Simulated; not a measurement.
**Simulated STM of W(100)-(2x1) missing row**

Aim: Tersoff-Hamann images and vacuum spectra of W(100)-(2x1) missing row.

Main program and level: unnamed code; plane-wave DFT, PBE, built-in PAW, in the first sound run; inputs show where later runs differ.

### 1. The structure

The cell holds 9 atoms: 9 W. Cell: a = 6.320 Å, b = 3.160 Å, c = 23.320 Å, α = 90.0°, β = 90.0°, γ = 90.0°. Vacuum lies along c.

### 2. Relaxing the slab

The structure is relaxed first, because levels and dipoles at a surface follow the positions of the outer atoms.

The input, input.yaml:

```yaml
crystal:
  lattice:
    - [6.32, 0.0, 0.0]
    - [0.0, 3.16, 0.0]
    - [0.0, 0.0, 23.32]
  atoms:
    - { symbol: W, position: [0.0, 0.0, 0.3644939966] }
    - { symbol: W, position: [0.5, 0.0, 0.3644939966] }
    - { symbol: W, position: [0.25, 0.5, 0.4322469983] }
    - { symbol: W, position: [0.75, 0.5, 0.4322469983] }
    - { symbol: W, position: [0.0, 0.0, 0.5] }
    - { symbol: W, position: [0.5, 0.0, 0.5] }
    - { symbol: W, position: [0.25, 0.5, 0.5677530017] }
    - { symbol: W, position: [0.75, 0.5, 0.5677530017] }
    - { symbol: W, position: [0.0, 0.0, 0.6355060034] }
kpoints:
  mp_grid: { grid: [5, 9, 1] }
hamiltonian:
  xc: pbe
scf:
  occupations: { method: fermi_dirac, width: 0.1 }
  convergence: { dr2_threshold: 1.0e-08 }
efield:
  axis: 3
  dipole_correction: true
  ramp_position: 0.97
  ramp_width: 0.06
relax:
  f_tol: 0.015
  max_steps: 90
  constraints: [{ sites: [0, 1, 2, 3] }]
output:
  write_potential: true
  write_density: true
  volumetric_format: npy
```

Launch:

```console
> dft run input.yaml --threads 4 --pin off --max-ram 6144MiB --backend cpu --events-out ev --progress --plain --runs-dir out
```

Numbers of over 12 decimals in the logs are rounded to 6 here.

Log:

```text
Engine: dft, aarch64-unknown-linux-gnu
Pseudopotentials: kind: paw
Pseudopotential: W, paw, valence charge 14, recommended cutoff 420 eV (normal), W.paw
Functional definition: PBE
  parameter kappa = 0.804
  parameter beta = 0.066725
  exchange = pbe_x(kappa = kappa, mu = beta*pi^2/3)
  correlation = pbe_c(beta = beta)
Crystal: 9 atoms, lattice volume = 465.728 Å³
Basis set: ecut = 420 eV, 9147 PW (Γ), exchange–correlation on 90×48×320 points (8 copies of the dense FFT grid, shifted against one another)
Bands: 76, of which v1, the nominal top of the filled ones, is band 63 counted from 1 (62 counted from 0)
Symmetry: 4 space group operations
Space group: Pmm2 (ITA 25), of the structure as read, at distance tolerance 7.8e-5 Å
k-points: 15 of 45
Non-local potential: W, projectors of the file, l = 0: 3, l = 1: 2, l = 2: 2, l = 3: 1
PAW form: soft (Blöchl's): semilocal exchange-correlation on the pseudo side does not see the compensation charge
PAW one-centre angular grid: W, 590 points (default); XC on 64 Gauss nodes
Initial density: superposition of atomic densities (neutral atoms: chi_scale 0, normalization atom), corrected by the library's trained network
Initial wavefunctions: pseudopotential atomic-orbital guess
Functional: x = pbe(κ = 0.804, μ = 0.219515), c = pbe(β = 0.066725)
SCF iter   1: F=—  HF=-93453.078680 eV  |F-HF|=—  |Δ(HF+E_count)|=         —  Δρ=7.03e-3  dr2=2.48e0  ethr=1.77e-3  p=0.016 e·Å  D=6.04e-3 V/Å  ΔV_dip=-0.14 eV  dr2_dipole=4.49e-1  V_vac-E_F(+/−)=4.28/4.42 eV  ⟨swp⟩=9.2  Hψ=5611  notcnv=0
efield: sawtooth ramp at fractional position 0.9700 (set: `efield.ramp_position`, or a place that a band, a saddle search or an elastic batch's reference lends), width 0.0600; the density the first Hamiltonian is built on has a dipole p = 0.016 e·Å; the dipole correction subtracts the counter field D = 6.04e-3 V/Å, which shifts the + side's vacuum level by -0.14 eV against the − side's; the planar-averaged density in the ramp window peaks in size at 2.1e-5 e/Å³
preconditioner: auto → LDOS  [metal: Δε(μ)=0.006 eV  Ē_g=4.156 eV  σ=0.100 eV  W_gap=0.01  n_scr=74 (ndim 8)  ℏωp=12.6 eV  f_vac=0.586  D(μ)=9.75/eV (n_scr^D=40)  β→1.0]
SCF iter   2: F=—  HF=-93452.994505 eV  |F-HF|=—  |Δ(HF+E_count)|=   8.42e-2  Δρ=4.01e-3  dr2=4.38e-1  ethr=1.77e-3  p=0.054 e·Å  D=2.09e-2 V/Å  ΔV_dip=-0.49 eV  dr2_dipole=2.94e-2  V_vac-E_F(+/−)=3.70/4.19 eV  ⟨swp⟩=2.9  Hψ=1514  notcnv=0
SCF iter   3: F=—  HF=-93452.977561 eV  |F-HF|=—  |Δ(HF+E_count)|=   1.69e-2  Δρ=9.55e-4  dr2=2.03e-2  ethr=3.47e-4  p=0.043 e·Å  D=1.66e-2 V/Å  ΔV_dip=-0.39 eV  dr2_dipole=2.36e-3  V_vac-E_F(+/−)=3.84/4.23 eV  ⟨swp⟩=2.1  Hψ=1453  notcnv=0
SCF iter   4: F=—  HF=-93452.976895 eV  |F-HF|=—  |Δ(HF+E_count)|=   6.66e-4  Δρ=2.72e-4  dr2=1.13e-3  ethr=1.61e-5  p=0.046 e·Å  D=1.77e-2 V/Å  ΔV_dip=-0.41 eV  dr2_dipole=9.93e-5  V_vac-E_F(+/−)=3.79/4.20 eV  ⟨swp⟩=2.0  Hψ=1543  notcnv=0
SCF iter   5: F=—  HF=-93452.976987 eV  |F-HF|=—  |Δ(HF+E_count)|=   9.23e-5  Δρ=1.12e-4  dr2=1.94e-4  ethr=8.95e-7  p=0.046 e·Å  D=1.78e-2 V/Å  ΔV_dip=-0.42 eV  dr2_dipole=2.11e-6  V_vac-E_F(+/−)=3.77/4.19 eV  ⟨swp⟩=2.3  Hψ=1683  notcnv=0
SCF iter   6: F=—  HF=-93452.977007 eV  |F-HF|=—  |Δ(HF+E_count)|=   1.99e-5  Δρ=3.41e-5  dr2=9.95e-6  ethr=1.54e-7  p=0.046 e·Å  D=1.79e-2 V/Å  ΔV_dip=-0.42 eV  dr2_dipole=6.81e-7  V_vac-E_F(+/−)=3.77/4.18 eV  ⟨swp⟩=2.2  Hψ=1585  notcnv=0
SCF iter   7: F=—  HF=-93452.976906 eV  |F-HF|=—  |Δ(HF+E_count)|=   1.01e-4  Δρ=1.31e-5  dr2=2.24e-6  ethr=7.90e-9  p=0.046 e·Å  D=1.79e-2 V/Å  ΔV_dip=-0.42 eV  dr2_dipole=1.36e-10  V_vac-E_F(+/−)=3.76/4.18 eV  ⟨swp⟩=3.5  Hψ=2428  notcnv=0
SCF iter   8: F=—  HF=-93452.976907 eV  |F-HF|=—  |Δ(HF+E_count)|=   6.37e-7  Δρ=4.19e-6  dr2=1.76e-7  ethr=1.78e-9  p=0.046 e·Å  D=1.79e-2 V/Å  ΔV_dip=-0.42 eV  dr2_dipole=5.22e-11  V_vac-E_F(+/−)=3.76/4.18 eV  ⟨swp⟩=2.3  Hψ=1920  notcnv=0
SCF iter   9: F=—  HF=-93452.976907 eV  |F-HF|=—  |Δ(HF+E_count)|=   1.48e-7  Δρ=1.69e-6  dr2=2.34e-8  ethr=1.40e-10  p=0.046 e·Å  D=1.79e-2 V/Å  ΔV_dip=-0.42 eV  dr2_dipole=1.02e-10  V_vac-E_F(+/−)=3.76/4.18 eV  ⟨swp⟩=3.1  Hψ=2271  notcnv=0
SCF iter  10: F=-93452.976907 eV  HF=-93452.976907 eV  |F-HF|=2.24e-9  |Δ(HF+E_count)|=   5.52e-8  Δρ=5.68e-7  dr2=4.11e-9  ethr=7.94e-12  p=0.046 e·Å  D=1.79e-2 V/Å  ΔV_dip=-0.42 eV  dr2_dipole=1.42e-12  V_vac-E_F(+/−)=3.76/4.18 eV  ⟨swp⟩=11.3  Hψ=8561  notcnv=0
SCF 1 converged in 10 iterations: F = -93452.976907 eV  dr2 = 4.11e-9
  greatest PAW one-centre occupation: 1.000 electrons in one spin orbital (limit 2), on the W atom at site 8 (counted from 0), in its partial waves of l = 0
relax step   1: F+E_penalty+E_count = -93452.97690705 eV  Δ(F+E_penalty+E_count) = +0.000e0 eV  max|allowed force component| = 2.649e0 eV/Å  Δτ_max = 0.0000 Å  (10 SCF iters, accepted)
Initial density: handed on by an earlier stage of this run
Initial wavefunctions: those handed on with the density
iter 1 solved again at ethr=1.04e-3 eV; its pass at ethr=3.10e-3 eV (dr2=1.31e0 eV) is discarded
SCF iter   1: F=—  HF=-93453.406625 eV  |F-HF|=—  |Δ(HF+E_count)|=         —  Δρ=9.44e-3  dr2=1.59e0  ethr=1.04e-3  p=0.046 e·Å  D=1.79e-2 V/Å  ΔV_dip=-0.42 eV  dr2_dipole=1.92e-1  V_vac-E_F(+/−)=3.76/4.18 eV  ⟨swp⟩=1.8  Hψ=4164  notcnv=0
efield: sawtooth ramp at fractional position 0.9700 (set: `efield.ramp_position`, or a place that a band, a saddle search or an elastic batch's reference lends), width 0.0600; the density the first Hamiltonian is built on has a dipole p = 0.046 e·Å; the dipole correction subtracts the counter field D = 1.79e-2 V/Å, which shifts the + side's vacuum level by -0.42 eV against the − side's; the planar-averaged density in the ramp window peaks in size at 2.3e-6 e/Å³
preconditioner: auto → LDOS  [metal: Δε(μ)=0.026 eV  Ē_g=4.220 eV  σ=0.100 eV  W_gap=0.07  n_scr=74 (ndim 8)  ℏωp=12.6 eV  f_vac=0.594  D(μ)=9.94/eV (n_scr^D=40)  β→1.0]
SCF iter   2: F=—  HF=-93453.372962 eV  |F-HF|=—  |Δ(HF+E_count)|=   3.37e-2  Δρ=5.64e-3  dr2=5.64e-1  ethr=1.04e-3  p=0.054 e·Å  D=2.12e-2 V/Å  ΔV_dip=-0.49 eV  dr2_dipole=3.06e-5  V_vac-E_F(+/−)=3.67/4.16 eV  ⟨swp⟩=3.4  Hψ=2199  notcnv=0
SCF iter   3: F=—  HF=-93453.291529 eV  |F-HF|=—  |Δ(HF+E_count)|=   8.14e-2  Δρ=1.60e-3  dr2=4.47e-2  ethr=4.47e-4  p=0.044 e·Å  D=1.71e-2 V/Å  ΔV_dip=-0.40 eV  dr2_dipole=7.72e-4  V_vac-E_F(+/−)=3.77/4.17 eV  ⟨swp⟩=2.5  Hψ=1955  notcnv=0
[...]
SCF iter   5: F=—  HF=-93453.316815 eV  |F-HF|=—  |Δ(HF+E_count)|=   1.15e-6  Δρ=2.92e-5  dr2=7.12e-6  ethr=1.83e-7  p=0.044 e·Å  D=1.71e-2 V/Å  ΔV_dip=-0.40 eV  dr2_dipole=5.32e-7  V_vac-E_F(+/−)=3.78/4.18 eV  ⟨swp⟩=2.3  Hψ=1814  notcnv=0
SCF iter   6: F=—  HF=-93453.316725 eV  |F-HF|=—  |Δ(HF+E_count)|=   8.94e-5  Δρ=9.45e-6  dr2=1.25e-6  ethr=5.65e-9  p=0.044 e·Å  D=1.69e-2 V/Å  ΔV_dip=-0.39 eV  dr2_dipole=7.41e-8  V_vac-E_F(+/−)=3.78/4.18 eV  ⟨swp⟩=2.9  Hψ=2188  notcnv=0
SCF iter   7: F=—  HF=-93453.316725 eV  |F-HF|=—  |Δ(HF+E_count)|=   2.42e-7  Δρ=4.36e-6  dr2=1.99e-7  ethr=9.92e-10  p=0.043 e·Å  D=1.69e-2 V/Å  ΔV_dip=-0.39 eV  dr2_dipole=1.70e-8  V_vac-E_F(+/−)=3.78/4.18 eV  ⟨swp⟩=2.7  Hψ=2154  notcnv=0
SCF iter   8: F=—  HF=-93453.316726 eV  |F-HF|=—  |Δ(HF+E_count)|=   4.84e-8  Δρ=1.68e-6  dr2=3.50e-8  ethr=1.58e-10  p=0.043 e·Å  D=1.68e-2 V/Å  ΔV_dip=-0.39 eV  dr2_dipole=6.13e-10  V_vac-E_F(+/−)=3.78/4.18 eV  ⟨swp⟩=2.9  Hψ=2436  notcnv=0
SCF iter   9: F=-93453.316726 eV  HF=-93453.316726 eV  |F-HF|=1.95e-9  |Δ(HF+E_count)|=   3.35e-8  Δρ=6.15e-7  dr2=5.84e-9  ethr=7.94e-12  p=0.043 e·Å  D=1.68e-2 V/Å  ΔV_dip=-0.39 eV  dr2_dipole=7.58e-10  V_vac-E_F(+/−)=3.78/4.18 eV  ⟨swp⟩=11.3  Hψ=8625  notcnv=0
SCF 3 converged in 9 iterations: F = -93453.316726 eV  dr2 = 5.84e-9
relax step   3: F+E_penalty+E_count = -93453.31672554 eV  Δ(F+E_penalty+E_count) = -3.331e-2 eV  max|allowed force component| = 5.920e-2 eV/Å  Δτ_max = 0.0487 Å  (9 SCF iters, accepted)
[...]
relax step   4: F+E_penalty+E_count = -93453.31727845 eV  Δ(F+E_penalty+E_count) = -5.529e-4 eV  max|allowed force component| = 3.474e-2 eV/Å  Δτ_max = 0.0131 Å  (8 SCF iters, accepted)
SCF iter   1: F=—  HF=-93453.317661 eV  |F-HF|=—  |Δ(HF+E_count)|=         —  Δρ=3.29e-4  dr2=2.87e-3  ethr=2.22e-5  p=0.043 e·Å  D=1.67e-2 V/Å  ΔV_dip=-0.39 eV  dr2_dipole=5.71e-4  V_vac-E_F(+/−)=3.78/4.18 eV  ⟨swp⟩=2.0  Hψ=1678  notcnv=0
efield: sawtooth ramp at fractional position 0.9700 (set: `efield.ramp_position`, or a place that a band, a saddle search or an elastic batch's reference lends), width 0.0600; the density the first Hamiltonian is built on has a dipole p = 0.043 e·Å; the dipole correction subtracts the counter field D = 1.67e-2 V/Å, which shifts the + side's vacuum level by -0.39 eV against the − side's; the planar-averaged density in the ramp window peaks in size at 9.8e-7 e/Å³
preconditioner: auto → LDOS  [metal: Δε(μ)=0.027 eV  Ē_g=4.202 eV  σ=0.100 eV  W_gap=0.07  n_scr=74 (ndim 8)  ℏωp=12.6 eV  f_vac=0.592  D(μ)=10.12/eV (n_scr^D=40)  β→1.0]
SCF iter   2: F=—  HF=-93453.317579 eV  |F-HF|=—  |Δ(HF+E_count)|=   8.29e-5  Δρ=1.66e-4  dr2=5.45e-4  ethr=2.28e-6  p=0.044 e·Å  D=1.70e-2 V/Å  ΔV_dip=-0.40 eV  dr2_dipole=1.42e-5  V_vac-E_F(+/−)=3.78/4.18 eV  ⟨swp⟩=2.0  Hψ=1701  notcnv=0
SCF iter   3: F=—  HF=-93453.317536 eV  |F-HF|=—  |Δ(HF+E_count)|=   4.25e-5  Δρ=6.46e-5  dr2=8.14e-5  ethr=4.33e-7  p=0.043 e·Å  D=1.68e-2 V/Å  ΔV_dip=-0.39 eV  dr2_dipole=6.88e-6  V_vac-E_F(+/−)=3.78/4.18 eV  ⟨swp⟩=2.7  Hψ=2145  notcnv=0
SCF iter   4: F=—  HF=-93453.317481 eV  |F-HF|=—  |Δ(HF+E_count)|=   5.48e-5  Δρ=1.54e-5  dr2=4.39e-6  ethr=6.46e-8  p=0.043 e·Å  D=1.68e-2 V/Å  ΔV_dip=-0.39 eV  dr2_dipole=3.76e-7  V_vac-E_F(+/−)=3.78/4.18 eV  ⟨swp⟩=2.5  Hψ=1762  notcnv=0
SCF iter   5: F=—  HF=-93453.317450 eV  |F-HF|=—  |Δ(HF+E_count)|=   3.17e-5  Δρ=4.92e-6  dr2=1.83e-7  ethr=3.49e-9  p=0.043 e·Å  D=1.68e-2 V/Å  ΔV_dip=-0.39 eV  dr2_dipole=7.51e-9  V_vac-E_F(+/−)=3.78/4.18 eV  ⟨swp⟩=2.0  Hψ=1543  notcnv=0
SCF iter   6: F=—  HF=-93453.317450 eV  |F-HF|=—  |Δ(HF+E_count)|=   2.14e-7  Δρ=2.17e-6  dr2=5.32e-8  ethr=1.45e-10  p=0.043 e·Å  D=1.67e-2 V/Å  ΔV_dip=-0.39 eV  dr2_dipole=1.62e-11  V_vac-E_F(+/−)=3.78/4.18 eV  ⟨swp⟩=3.3  Hψ=2301  notcnv=0
SCF iter   7: F=-93453.317450 eV  HF=-93453.317450 eV  |F-HF|=8.56e-9  |Δ(HF+E_count)|=   2.89e-8  Δρ=7.08e-7  dr2=4.62e-9  ethr=7.94e-12  p=0.043 e·Å  D=1.67e-2 V/Å  ΔV_dip=-0.39 eV  dr2_dipole=8.41e-12  V_vac-E_F(+/−)=3.79/4.18 eV  ⟨swp⟩=8.9  Hψ=8849  notcnv=0
SCF 5 converged in 7 iterations: F = -93453.317450 eV  dr2 = 4.62e-9
relax step   5: F+E_penalty+E_count = -93453.31744977 eV  Δ(F+E_penalty+E_count) = -1.713e-4 eV  max|allowed force component| = 4.369e-3 eV/Å  Δτ_max = 0.0053 Å  (7 SCF iters, accepted)
NSCF: frozen V_eff on 15 k-points
the band table was solved once a step of the walk had ended and its energy, with any forces and stress, was formed, with the checks that follow a solve (5177 applications of the Hamiltonian). They found nothing against the state; the energy, forces and stress were not computed again (output.eigenvalues in the input reference)
SCF converged after 7 iterations
Free energy (F): -93453.317450 eV
Harris-Foulkes:  -93453.317450 eV  (|F-HF|=8.56e-9)
Internal energy: -93452.988612 eV  (E = F + TS)
E sigma→0 (E₀):  -93453.153031 eV
Entropy (-TS):   -0.328838 eV (-36.538 meV/atom)
Fermi energy:    4.201699 eV
Dipole field:    D = 0.016722 V/Å  (p = 0.043038 e·Å, saw-weighted, corrected)
Work function:   Φ+ = 3.7852 eV   Φ− = 4.1751 eV
Levels:          The Fermi level and band energies are counted from a zero that moves with the ramp; work functions are not
--- Per-component energies (eV) ---
  E_band       = -3008.669373
  E_kinetic    = 4026.932712
  E_local      = -139513.526491  (includes V_loc(G=0)·N_el)
  E_nonlocal   = 15.614125
  E_hartree    = 67858.005726
  E_xc         = -2387.362583
  E_vxc        = -2129.187031  (∫ρ·V_xc dr)
  E_paw        = -77063.287427  (= ΣΔE_a)
  E_vpaw       = -1125.269506  (= ΣTr[D̂ρ^β])
  E_aug_tail   = -0.000528  (compensation charges beyond the density's cutoff)
  E_efield     = 0.000360  (sawtooth field / dipole correction)
  E_vefield    = 0.750322  (∫n·V_field dr)
  E_ewald      = 53610.635494
  E_smearing   = -0.328838  (= −TS)
  E_closure    = 0.000000  (closes the sum)
  Σ components = -93453.317450   (vs F -93453.317450, Δ=0.00e0)
--- Forces (eV/Å), atoms counted from 1 ---
  atom   1  W      0.00000000     0.00000000     1.63700277
  atom   2  W      0.00000000     0.00000000     1.46020649
  atom   3  W      0.18846151     0.00000000    -1.54889637
  atom   4  W     -0.18846151     0.00000000    -1.54889637
  atom   5  W      0.00000000     0.00000000    -0.00162245
  atom   6  W      0.00000000     0.00000000     0.00436947
  atom   7  W      0.00048183     0.00000000    -0.00051066
  atom   8  W     -0.00048183     0.00000000    -0.00051066
  atom   9  W      0.00000000     0.00000000    -0.00117531
  max |Σ_I F_I| component: 3.31e-5 eV/Å
--- Band table (eV; the first three rows and the last of 15) ---
  k-point 0: bands = [... 59 lower, 3.6914, 3.7956, 3.8240, 3.9035, 4.3113, 4.3204, 4.4248, 4.8220, ... 9 higher]
  k-point 1: bands = [... 59 lower, 3.8030, 3.8685, 3.8824, 4.1464, 4.2308, 4.2494, 4.6712, 4.8454, ... 9 higher]
  k-point 2: bands = [... 59 lower, 3.6290, 3.7072, 4.0041, 4.0279, 4.5826, 4.7735, 4.7880, 4.8751, ... 9 higher]
  k-point 14: bands = [... 59 lower, 3.2724, 3.8825, 4.1778, 4.2554, 4.3824, 4.5953, 5.1247, 5.4448, ... 9 higher]
--- Relaxed structure (5 steps of the walk, 5 accepted, 0 SCFs on fresh bases) ---
  F+E_penalty+E_count = -93453.31744977 eV   max|allowed force component| = 4.369e-3 eV/Å
  atoms:
    - { symbol: W, position: [0.0, 0.0, 0.3644939966] }
    - { symbol: W, position: [0.500000, 0.0, 0.3644939966] }
    - { symbol: W, position: [0.250000, 0.500000, 0.432247] }
    - { symbol: W, position: [0.750000, 0.500000, 0.432247] }
    - { symbol: W, position: [0.0, 0.0, 0.501235] }
    - { symbol: W, position: [0.500000, 0.0, 0.502270] }
    - { symbol: W, position: [0.247002, 0.500000, 0.568996] }
    - { symbol: W, position: [0.752998, 0.500000, 0.568996] }
    - { symbol: W, position: [0.0, 0.0, 0.627714] }
```

The job ended after 2.1 min (4 threads of Arm Neoverse N1, shared host; peak memory 1.2 GiB; 8.2 min of CPU time).

Relaxation path:

```tsv
step	energy less that of the first step (eV)	largest force component (eV/Å)
1	0.0000	2.6490
2	-0.3065	0.8077
3	-0.3398	0.0592
4	-0.3404	0.0347
5	-0.3405	0.0044
```

The run keeps the 4 symmetry operations that it works with, so distortions that break them were not tested.

The atoms that moved most (Å):

```tsv
atom	dx	dy	dz	length
W9	0.000	0.000	-0.182	0.182
W6	0.000	0.000	0.053	0.053
W8	0.019	0.000	0.029	0.035
W7	-0.019	0.000	0.029	0.035
W5	0.000	0.000	0.029	0.029
```

This step gave:

| Quantity | Value |
| --- | --- |
| energy at zero smearing | -93453.1530 eV |
| work function, upper face | 3.785 eV |
| work function, lower face | 4.175 eV |
| dipole along the normal | 0.04304 e·Å |
| step between the vacuum levels | -0.3899 eV |

The relaxation took 5 steps and lowered the energy by 0.34 eV; the largest force on the free atoms ends at 0.0044 eV/Å.

The work function of the upper face is 3.79 eV.

[end of part 1 of 3]

[Logs are printed without paths, hosts, clocks, repeated set-up lines and the standing remarks that a program may print on its own settings, such as how far it seeks lower states.]

[Hosts, paths, dates, database ids (printed as entryN), source tags and the programs' standing remarks are cut or masked in the printed files.]
